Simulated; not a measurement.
# 1T-HgBr2 bilayer (AB) in a perpendicular field, part 2 of 4

Aim: how the 1T-HgBr2 bilayer (AB) screens a field along its normal, and what the field does to its bands. A positive field points along +c.

Plane-wave DFT, LDA, built-in PAW (the session's first sound run).

So far. Step 2 (Relaxation): The lattice constant a goes from 3.444 to 3.977 Å.

### 3. Single point, field 0

A sawtooth potential applies the field, turning back in the middle of the vacuum. With the dipole correction the typed value is the field outside the slab. The induced dipole is small, so the SCF threshold is tight.

The cell differs from the one that the last finished run ended in (c 49.189 → 27.172 Å).

Input file input.yaml:

```yaml
crystal:
  lattice:
    - [3.9765482592, 0.0, 0.0]
    - [-1.9882741296, 3.4437918118, 0.0]
    - [0.0, 0.0, 27.1716309667]
  atoms:
    - { symbol: Br, position: [0.6666666667, 0.3333333333, 0.3312278167] }
    - { symbol: Hg, position: [0.0, 0.0, 0.388604556] }
    - { symbol: Br, position: [0.3333333333, 0.6666666667, 0.4460840698] }
    - { symbol: Br, position: [0.0, 0.0, 0.5539159302] }
    - { symbol: Hg, position: [0.3333333333, 0.6666666667, 0.611395444] }
    - { symbol: Br, position: [0.6666666667, 0.3333333333, 0.6687721833] }
kpoints:
  mp_grid: { grid: [18, 18, 1] }
  band_path:
    path: [[0, 0, 0], [0.5, 0, 0], [0.33333333, 0.33333333, 0], [0, 0, 0]]
    npoints: 16
hamiltonian:
  xc: lda
scf:
  occupations: { method: fermi_dirac, width: 0.02585 }
  convergence: { dr2_threshold: 1.0e-10 }
efield:
  axis: 3
  dipole_correction: true
  ramp_position: 0.97
  ramp_width: 0.06
  amplitude: 0
output:
  dos: { projected: true, e_range: [-6, 5] }
  bader: true
  write_potential: true
  write_density: true
  volumetric_format: npy
  elf: true
```

Launch:

```bash
$ dft run input.yaml --threads 4 --pin off --max-ram 12288MiB --backend cpu --events-out ev --progress --plain --runs-dir out
```

Numbers of over 12 decimals in the logs are rounded to 6 here.

What it wrote:

```text
[...]
Crystal: 6 atoms, lattice volume = 372.099 Å³
Basis set: ecut = 420 eV, 7339 PW (Γ)
Bands: 41, of which v1, the nominal top of the filled ones, is band 34 counted from 1 (33 counted from 0)
Symmetry: 6 space group operations
k-points: 37 of 324 (time reversal used)
[...]
SCF iter   1: F=—  HF=-37822.616036 eV  |F-HF|=—  |Δ(HF+E_count)|=         —  Δρ=3.61e-3  dr2=3.05e-2  ethr=1.77e-3  p=0.000 e·Å  D=1.22e-13 V/Å  ΔV_dip=-0.00 eV  dr2_dipole=2.95e-9  V_vac-E_F(+/−)=6.10/6.10 eV  ⟨swp⟩=16.1  Hψ=9340  notcnv=0  defer=4
efield: sawtooth ramp at fractional position 0.9700 (set: `efield.ramp_position`, or a place that a band, a saddle search or an elastic batch's reference lends), width 0.0600; the density the first Hamiltonian is built on has a dipole p = 0.000 e·Å; the dipole correction subtracts the counter field D = 1.22e-13 V/Å, which shifts the + side's vacuum level by -0.00 eV against the − side's; the planar-averaged density in the ramp window peaks in size at 3.3e-6 e/Å³
[...]
SCF iter   2: F=—  HF=-37822.613735 eV  |F-HF|=—  |Δ(HF+E_count)|=   2.30e-3  Δρ=1.73e-3  dr2=6.40e-3  ethr=4.49e-5  p=0.000 e·Å  D=9.44e-6 V/Å  ΔV_dip=-0.00 eV  dr2_dipole=9.00e-9  V_vac-E_F(+/−)=6.04/6.04 eV  ⟨swp⟩=2.7  Hψ=3207  notcnv=0  defer=93
[...]
SCF iter  10: F=-37822.612495 eV  HF=-37822.612495 eV  |F-HF|=1.09e-10  |Δ(HF+E_count)|=  5.60e-10  Δρ=1.03e-7  dr2=8.99e-11  ethr=1.00e-12  p=0.000 e·Å  D=5.64e-7 V/Å  ΔV_dip=-0.00 eV  dr2_dipole=1.88e-11  V_vac-E_F(+/−)=6.00/6.00 eV  ⟨swp⟩=15.9  Hψ=5860  notcnv=0
SCF 1 converged in 10 iterations: F = -37822.612495 eV  dr2 = 8.99e-11
[...]
NSCF: frozen V_eff on 49 k-points
efield: sawtooth ramp at fractional position 0.9700 (kept from the solve that this one continues, or follows in the run), width 0.0600; the density the first Hamiltonian is built on has a dipole p = 0.000 e·Å; the dipole correction subtracts the counter field D = 5.64e-7 V/Å, which shifts the + side's vacuum level by -0.00 eV against the − side's; the planar-averaged density in the ramp window peaks in size at 4.5e-6 e/Å³
[...]
SCF converged after 10 iterations
Free energy (F): -37822.612495 eV
[...]
Internal energy: -37822.612495 eV  (E = F + TS)
E sigma→0 (E₀):  -37822.612495 eV
Fermi energy:    -0.494830 eV
Dipole field:    D = -0.000004 V/Å  (p = -0.000008 e·Å, saw-weighted, corrected)
Work function:   Φ+ = 6.0045 eV   Φ− = 6.0044 eV
Levels:          The Fermi level and band energies are counted from a zero that moves with the ramp; work functions are not
[...]
--- Band table (eV; the first three rows and the last of 37) ---
  k-point 0: bands = [... 30 lower, -1.5052, -1.5052, -1.4067, -1.4067, 0.3549, 1.1504, 3.3025, 3.3250, ... 3 higher]
  k-point 1: bands = [... 30 lower, -1.5997, -1.5218, -1.5150, -1.4177, 0.4842, 1.2043, 3.4342, 3.4677, ... 3 higher]
  k-point 2: bands = [... 30 lower, -1.8351, -1.7393, -1.5634, -1.4447, 0.7905, 1.3242, 3.7659, 3.8362, ... 3 higher]
  k-point 36: bands = [... 30 lower, -2.1255, -1.9834, -1.9834, -1.8379, 1.4964, 1.4965, 5.1663, 5.5093, ... 3 higher]
--- Bader charges: 6 sites ---
  site symbol  charge [e]  shift [e]
     0     Br     -0.3074     0.0000
     1     Hg      0.6128     0.0001
     2     Br     -0.3055     0.0000
     3     Br     -0.3055     0.0000
     4     Hg      0.6128     0.0001
     5     Br     -0.3074     0.0000
  estimated error of the sums over rays = 3.0e-4 e
```

Elapsed: 30 s, on 4 threads of Arm Neoverse V2, shared host; peak memory 1 GiB; 1.9 min of CPU time.

Numbers from this step:

```yaml
gap_on_the_k_mesh: 1.762 eV
dipole_along_the_normal: -7.63e-6 e·Å
gap_along_the_path: 1.762 eV
smallest_direct_gap_along_the_path: 1.762 eV
ionisation_energy_upper_face: 6.916 eV
electron_affinity_upper_face: 5.155 eV
gap_the_smaller_of_path_and_mesh: 1.762 eV
```

Running mean over a fixed 2.7 Å (it still follows the layers) of the planar mean; the ramp of the sawtooth is left out. Electron's electrostatic potential energy less the Fermi level against z:

```tsv
z (Å)	electron's electrostatic potential energy less the Fermi level (eV)
4	6.00
5	6.00
6	5.98
7	5.38
8	1.16
9	-2.67
10	-5.48
11	-5.37
12	-3.21
13	0.153
14	0.511
15	-2.45
16	-5.52
17	-5.31
18	-3.44
19	0.446
20	4.93
21	5.96
22	6.00
23	6.00
24	6.00
```

The density of states has structure finer than the step of the table below, so its rows give means over 0.25 eV, whole bins alone (the curve runs from -6 to 2.82 eV). Peaks (eV: height): -5.230: 13.5, -5.120: 15.6, -2.610: 10.8, -1.480: 12.0, -1.310: 13.8, -1.070: 26.2, 1.910: 12.2.

The density of states by energy, zero at the Fermi level of the run, which the smearing sets inside the gap; means over each step:

```tsv
energy (eV)	density of states (states/eV a cell)
-5.75	0
-5.50	0.912
-5.25	9.15
-5.00	4.87
-4.75	1.04
-4.50	0.0572
-4.25	1.31
-4.00	2.91
-3.75	3.67
-3.50	3.07
-3.25	5.52
-3.00	7.67
-2.75	8.33
-2.50	6.29
-2.25	5.26
-2.00	3.02
-1.75	5.96
-1.50	7.31
-1.25	9.83
-1.00	8.30
-0.75	0
-0.50	0
-0.25	0
0.00	0
0.25	0
0.50	0
0.75	0.00428
1.00	0.186
1.25	1.17
1.50	2.00
1.75	6.64
2.00	6.30
2.25	0
```

Projected DOS per atom over height of the atomic layer and energy from the Fermi level. Layers: Br Hg Br Br Hg Br from below.

Ten even steps from '_' (0.00 states/eV) to '@' (2.00 states/eV), each cell a mean:
```
____________
__..____..__
--%%====%%--
..::____::..
____________
____________
____________
____________
____________
##..%%%%..##
@@::@@@@::@@
**..====..**
**__++++__**
%%__%%%%__%%
%%__%%%%__%%
==__====__==
--__====__--
..__::::__..
____________
--**----**--
::**::::**::
____________
```
Columns: height of the atomic layer (Å) from 9 to 18.2 (not evenly spaced); rows upwards: energy from the Fermi level (eV) from -5.96 to 2.77.

The electronic bands at the labelled points (eV, zero at the Fermi level of the run, which the smearing sets inside the gap):

```tsv
point	band 31	band 32	band 33	band 34	band 35	band 36	band 37	band 38
Γ	-1.01	-1.01	-0.91	-0.91	0.85	1.65	3.80	3.82
halfway	-1.92	-1.24	-1.18	-1.01	1.83	1.91	4.52	4.98
M	-1.54	-1.22	-1.06	-1.00	1.16	1.61	4.35	4.84
halfway	-1.58	-1.56	-1.27	-1.13	1.58	1.91	5.10	5.52
K	-1.63	-1.49	-1.49	-1.34	1.99	1.99	5.66	6.00
halfway	-1.63	-1.58	-1.34	-1.06	1.91	2.04	5.29	5.45
Γ	-1.01	-1.01	-0.91	-0.91	0.85	1.65	3.80	3.82
```

Electrostatic potential energy in the ca plane at fractional y = 0.000, with atoms of Hg and Br within 0.2 Å of it. With pseudopotentials it is smooth inside the atoms' cores, unlike the true potential.

Ten even steps from '0' (-47 eV) to '9' (6 eV), each cell a mean:
```
99999999999999999999985000058999998200058999
99999999999999999999997411489999999631489999
99999999999999999999999877899999999988899999
99999999999999999999999999999999999999998889
99999999999999999999889999998899999999998888
99999999999999999999899999998899999999998888
99999999999999999999999988999999999999999899
99999999999999999999998645789999999865789999
99999999999999999999986100279999998400068999
99999999999999999999984000058999997100038999
```
Columns run along c (16.0 Å, from fractional 0.07 to 0.65 of the cell; values clipped at the 3rd and 97th percentile), rows up along a (4.0 Å). Atoms in or near the plane, at fractional coordinates: Hg at (0.39, 0.00), Br at (0.55, 0.00).

ELF in the ca plane at fractional y = 0.000, with atoms of Hg and Br within 0.2 Å of it. It is the smooth field of the valence electrons, not physical close to the nuclei.

Ten even steps from '0' (0.00) to '9' (0.87), each cell a mean:
```
00000000000000000000124566542100169931597300
00000000000000000001112455421110048998985100
00000000000000001234432233223442015888742111
00000000000000012567764211246775101243212222
00000000000000013678886200268887300000112222
00000000000000013578875211257886200011112222
00000000000000001356652222235663002576521112
00000000000000000122222344322220027999963111
00000000000000000000123566531100059964896200
00000000000000000000124677542100179810397300
```
Columns run along c (16.0 Å, from fractional 0.07 to 0.65 of the cell), rows up along a (4.0 Å). Atoms in or near the plane, at fractional coordinates: Hg at (0.39, 0.00), Br at (0.55, 0.00).

Valence density in the ca plane at fractional y = 0.000, with atoms of Hg and Br within 0.2 Å of it. It is the smooth field of the valence electrons, not physical close to the nuclei.

Ten steps, logarithmic in the rise over the least value, from '0' (0 e/Å³) to '9' (14 e/Å³), each cell a mean:
```
00000000000000000000024899741000013443442100
00000000000000000000113577521000012344432100
00000000000000000001112233211110001223221111
00000000000000000011221111112211000011111222
00000000000000000012221101112221000000112222
00000000000000000012221111112211000000112222
00000000000000000001111122111110000112211111
00000000000000000000112355321100001234321110
00000000000000000000014788631000012444432100
00000000000000000000025899842000013432442100
```
Columns run along c (16.0 Å, from fractional 0.07 to 0.65 of the cell), rows up along a (4.0 Å). Atoms in or near the plane, at fractional coordinates: Hg at (0.39, 0.00), Br at (0.55, 0.00).

The gap is 1.76 eV, with the valence edge 6.92 eV and the conduction edge 5.15 eV under the upper vacuum level. Spin-orbit coupling, left out in this run, matters for the bands of elements this heavy.

### 4. Atoms held, field 0.03 V/Å

Changes to input.yaml since step 3:

```diff
@@ -27,6 +27,4 @@
   ramp_width: 0.06
-  amplitude: 0
+  amplitude: 0.03
 output:
-  dos: { projected: true, e_range: [-6, 5] }
-  bader: true
   write_potential: true
@@ -34,2 +32 @@
   volumetric_format: npy
-  elf: true
```

What it wrote:

```text
[...]
Crystal: 6 atoms, lattice volume = 372.099 Å³
Basis set: ecut = 420 eV, 7339 PW (Γ)
Bands: 41, of which v1, the nominal top of the filled ones, is band 34 counted from 1 (33 counted from 0)
Symmetry: 6 space group operations
k-points: 37 of 324 (time reversal used)
[...]
k-point 0: bands = [... 30 lower, -1.5088, -1.5088, -1.4031, -1.4031, 0.3544, 1.1508, 3.2913, 3.3361, ... 3 higher]
  k-point 1: bands = [... 30 lower, -1.6037, -1.5252, -1.5110, -1.4143, 0.4836, 1.2048, 3.4252, 3.4766, ... 3 higher]
  k-point 2: bands = [... 30 lower, -1.8377, -1.7365, -1.5663, -1.4417, 0.7897, 1.3249, 3.7606, 3.8415, ... 3 higher]
  k-point 36: bands = [... 30 lower, -2.1270, -2.0005, -1.9664, -1.8364, 1.4774, 1.5154, 5.1658, 5.4896, ... 3 higher]
[key lines of the parts left out:]
SCF converged after 12 iterations
Free energy (F): -37822.612821 eV
Fermi energy:    -0.493625 eV
Dipole field:    D = 0.010564 V/Å  (p = 0.021723 e·Å, saw-weighted, corrected)
```

It took 23 s on 4 threads; peak memory 0.97 GiB.

The dipole is 0.0217 e·Å, and the gap 1.758 eV.

### 5. Atoms held, field -0.03 V/Å

Changes to input.yaml since step 4:

```diff
@@ -27,3 +27,3 @@
   ramp_width: 0.06
-  amplitude: 0.03
+  amplitude: -0.03
 output:
```

What it wrote:

```text
[...]
Crystal: 6 atoms, lattice volume = 372.099 Å³
Basis set: ecut = 420 eV, 7339 PW (Γ)
Bands: 41, of which v1, the nominal top of the filled ones, is band 34 counted from 1 (33 counted from 0)
Symmetry: 6 space group operations
k-points: 37 of 324 (time reversal used)
[...]
k-point 0: bands = [... 30 lower, -1.5088, -1.5088, -1.4031, -1.4031, 0.3544, 1.1508, 3.2913, 3.3361, ... 3 higher]
  k-point 1: bands = [... 30 lower, -1.6037, -1.5252, -1.5110, -1.4143, 0.4836, 1.2048, 3.4252, 3.4766, ... 3 higher]
  k-point 2: bands = [... 30 lower, -1.8377, -1.7365, -1.5663, -1.4417, 0.7897, 1.3249, 3.7606, 3.8415, ... 3 higher]
  k-point 36: bands = [... 30 lower, -2.1270, -2.0005, -1.9664, -1.8364, 1.4774, 1.5154, 5.1658, 5.4896, ... 3 higher]
[key lines of the parts left out:]
SCF converged after 12 iterations
Free energy (F): -37822.612821 eV
Fermi energy:    -0.493625 eV
Dipole field:    D = -0.010564 V/Å  (p = -0.021723 e·Å, saw-weighted, corrected)
```

The job ended after 23 s (4 threads; peak memory 0.97 GiB; 89 s of CPU time).

The dipole is -0.0217 e·Å, and the gap 1.758 eV.

### 6. Atoms held, field 0.15 V/Å

Changes to input.yaml since step 5:

```diff
@@ -27,3 +27,3 @@
   ramp_width: 0.06
-  amplitude: -0.03
+  amplitude: 0.15
 output:
```

What it wrote:

```text
[...]
Crystal: 6 atoms, lattice volume = 372.099 Å³
Basis set: ecut = 420 eV, 7339 PW (Γ)
Bands: 41, of which v1, the nominal top of the filled ones, is band 34 counted from 1 (33 counted from 0)
Symmetry: 6 space group operations
k-points: 37 of 324 (time reversal used)
[...]
k-point 0: bands = [... 30 lower, -1.5634, -1.5634, -1.3486, -1.3486, 0.3424, 1.1608, 3.2151, 3.4101, ... 3 higher]
  k-point 1: bands = [... 30 lower, -1.6604, -1.5784, -1.4540, -1.3611, 0.4705, 1.2160, 3.3504, 3.5487, ... 3 higher]
  k-point 2: bands = [... 30 lower, -1.8776, -1.6900, -1.6162, -1.3919, 0.7726, 1.3402, 3.6926, 3.9053, ... 3 higher]
  k-point 36: bands = [... 30 lower, -2.1588, -2.0688, -1.8985, -1.8053, 1.4007, 1.5907, 5.1539, 5.4090, ... 3 higher]
[key lines of the parts left out:]
SCF converged after 12 iterations
Free energy (F): -37822.620642 eV
Fermi energy:    -0.474832 eV
Dipole field:    D = 0.052827 V/Å  (p = 0.108631 e·Å, saw-weighted, corrected)
```

The job ended after 23 s (4 threads; peak memory 0.97 GiB).

The dipole is 0.109 e·Å, and the gap 1.691 eV.

### 7. Single point, field 0.25 V/Å

Changes to input.yaml since step 6:

```diff
@@ -27,3 +27,3 @@
   ramp_width: 0.06
-  amplitude: 0.15
+  amplitude: 0.25
 output:
```

What it wrote:

```text
[...]
Crystal: 6 atoms, lattice volume = 372.099 Å³
Basis set: ecut = 420 eV, 7339 PW (Γ)
Bands: 41, of which v1, the nominal top of the filled ones, is band 34 counted from 1 (33 counted from 0)
Symmetry: 6 space group operations
k-points: 37 of 324 (time reversal used)
[...]
k-point 0: bands = [... 30 lower, -1.6223, -1.6223, -1.2898, -1.2898, 0.3212, 1.1785, 3.1483, 3.4721, ... 3 higher]
  k-point 1: bands = [... 30 lower, -1.7189, -1.6368, -1.3947, -1.3028, 0.4474, 1.2357, 3.2829, 3.6107, ... 3 higher]
  k-point 2: bands = [... 30 lower, -1.9174, -1.6731, -1.6368, -1.3350, 0.7430, 1.3664, 3.6226, 3.9663, ... 3 higher]
  k-point 36: bands = [... 30 lower, -2.2062, -2.1257, -1.8424, -1.7594, 1.3361, 1.6525, 5.1324, 5.3399, ... 3 higher]
[key lines of the parts left out:]
SCF converged after 12 iterations
Free energy (F): -37822.635128 eV
Fermi energy:    -0.456976 eV
Dipole field:    D = 0.088069 V/Å  (p = 0.181100 e·Å, saw-weighted, corrected)
```

Run time: 23 s. Hardware: 4 threads; peak memory 0.97 GiB.

The dipole is 0.181 e·Å, and the gap 1.611 eV.

### 8. Single point, field -0.25 V/Å

Changes to input.yaml since step 7:

```diff
@@ -27,4 +27,6 @@
   ramp_width: 0.06
-  amplitude: 0.25
+  amplitude: -0.25
 output:
+  dos: { projected: true, e_range: [-6, 5] }
+  bader: true
   write_potential: true
@@ -32 +34,2 @@
   volumetric_format: npy
+  elf: true
```

What it wrote:

```text
[...]
Crystal: 6 atoms, lattice volume = 372.099 Å³
Basis set: ecut = 420 eV, 7339 PW (Γ)
Bands: 41, of which v1, the nominal top of the filled ones, is band 34 counted from 1 (33 counted from 0)
Symmetry: 6 space group operations
k-points: 37 of 324 (time reversal used)
[...]
k-point 36: bands = [... 30 lower, -2.2062, -2.1257, -1.8424, -1.7594, 1.3361, 1.6525, 5.1324, 5.3399, ... 3 higher]
--- Bader charges: 6 sites ---
  site symbol  charge [e]  shift [e]
     0     Br     -0.2933     0.0000
     1     Hg      0.6130     0.0001
     2     Br     -0.3142     0.0000
     3     Br     -0.2965     0.0000
     4     Hg      0.6123     0.0001
     5     Br     -0.3213     0.0000
  estimated error of the sums over rays = 2.8e-4 e
[key lines of the parts left out:]
SCF converged after 12 iterations
Free energy (F): -37822.635128 eV
Fermi energy:    -0.456975 eV
Dipole field:    D = -0.088069 V/Å  (p = -0.181101 e·Å, saw-weighted, corrected)
```

It took 31 s on 4 threads; peak memory 0.99 GiB.

The dipole is -0.181 e·Å, and the gap 1.611 eV.

### 9. Response, atoms held

This step: plane-wave DFT, LDA, built-in PAW; response to a field along the normal, atoms held.

The dipoles give the slope, and the difference of two potentials shows where the field is screened.

Numbers from this step:

| Property | Result |
| --- | --- |
| equivalent conductor thickness p/(ε₀AE) | 9.568 Å |
| distance between the outer atoms | 9.172 Å |

Dipole of the cell against applied field:

```tsv
applied field (V/Å)	dipole of the cell (e·Å)
-0.250	-0.181
-0.030	-0.0217
0.000	-7.6e-6
0.030	0.0217
0.150	0.109
0.250	0.181
```

Local field over the applied field, running mean. From the potentials at -0.03 and 0.03 V/Å; running mean over 2.5 Å. Table of local field over applied field by z:

z (Å), local field over applied field and a bar from the least value:
```
        5      0.998 ##############################
        6      0.976 #############################
        7      0.836 #########################
        8      0.522 ##############
        9      0.218 ####
       10      0.112 
       11      0.107 
       12      0.175 ##
       13      0.327 #######
       14      0.343 ########
       15      0.200 ###
       16      0.112 
       17      0.107 
       18      0.185 ###
       19      0.463 ############
       20      0.791 #######################
       21      0.965 #############################
       22      0.997 ##############################
       23      1.000 ##############################
```

Electrons, planar mean, per unit field. Table of induced electron density by z:

z (Å), induced electron density (e/Å³ per V/Å) and a bar from the least value:
```
      4.5    0.00000 ###############
      5.0    0.00001 ###############
      5.5    0.00003 ###############
      6.0    0.00010 ###############
      6.5    0.00032 ################
      7.0    0.00094 ###################
      7.5    0.00219 #########################
      8.0    0.00340 ##############################
      8.5    0.00214 ########################
      9.0    0.00091 ###################
      9.5    0.00018 ################
     10.0   -0.00058 ############
     10.5   -0.00017 ##############
     11.0    0.00058 #################
     11.5    0.00013 ###############
     12.0   -0.00067 ############
     12.5   -0.00150 ########
     13.0   -0.00231 ####
     13.5   -0.00045 #############
     14.0    0.00194 #######################
     14.5    0.00194 #######################
     15.0    0.00089 ###################
     15.5    0.00022 ################
     16.0   -0.00053 ############
     16.5   -0.00031 #############
     17.0    0.00063 ##################
     17.5    0.00020 ################
     18.0   -0.00072 ############
     18.5   -0.00152 ########
     19.0   -0.00331 
     19.5   -0.00272 ###
     20.0   -0.00129 #########
     20.5   -0.00047 #############
     21.0   -0.00015 ##############
     21.5   -0.00005 ###############
     22.0   -0.00001 ###############
     22.5    0.00000 ###############
     23.0    0.00000 ###############
```

The smaller of the gaps on the path and on the k-mesh, counted as 0 under 0.03 eV. The gap by applied field:

```tsv
applied field (V/Å)	gap (eV)
-0.250	1.61
-0.030	1.76
0.000	1.76
0.030	1.76
0.150	1.69
0.250	1.61
```

By hand: between -0.03 and 0.03 V/Å the dipole changes by 0.04345 e·Å, a slope of 0.7241 e·Å²/V. A perfect conductor of thickness t has p = ε₀AEt, so t = 180.95 × 0.7241 / 13.694 = 9.57 Å (e/ε₀ = 180.95 V·Å, A in Å²).

The induced dipole is that of a conductor 9.57 Å thick.

(Part 2 of 4 ends here.)

[Logs are printed without paths, hosts, clocks, repeated set-up lines and the standing remarks that a program may print on its own settings, such as how far it seeks lower states.]

[Hosts, paths, dates, database ids (printed as entryN), source tags and the programs' standing remarks are cut or masked in the printed files.]

[Maps of the electrostatic potential energy from the program leave out the sawtooth potential of an applied field or a dipole correction, so their vacuum need not be flat; planar profiles and work functions include it.]
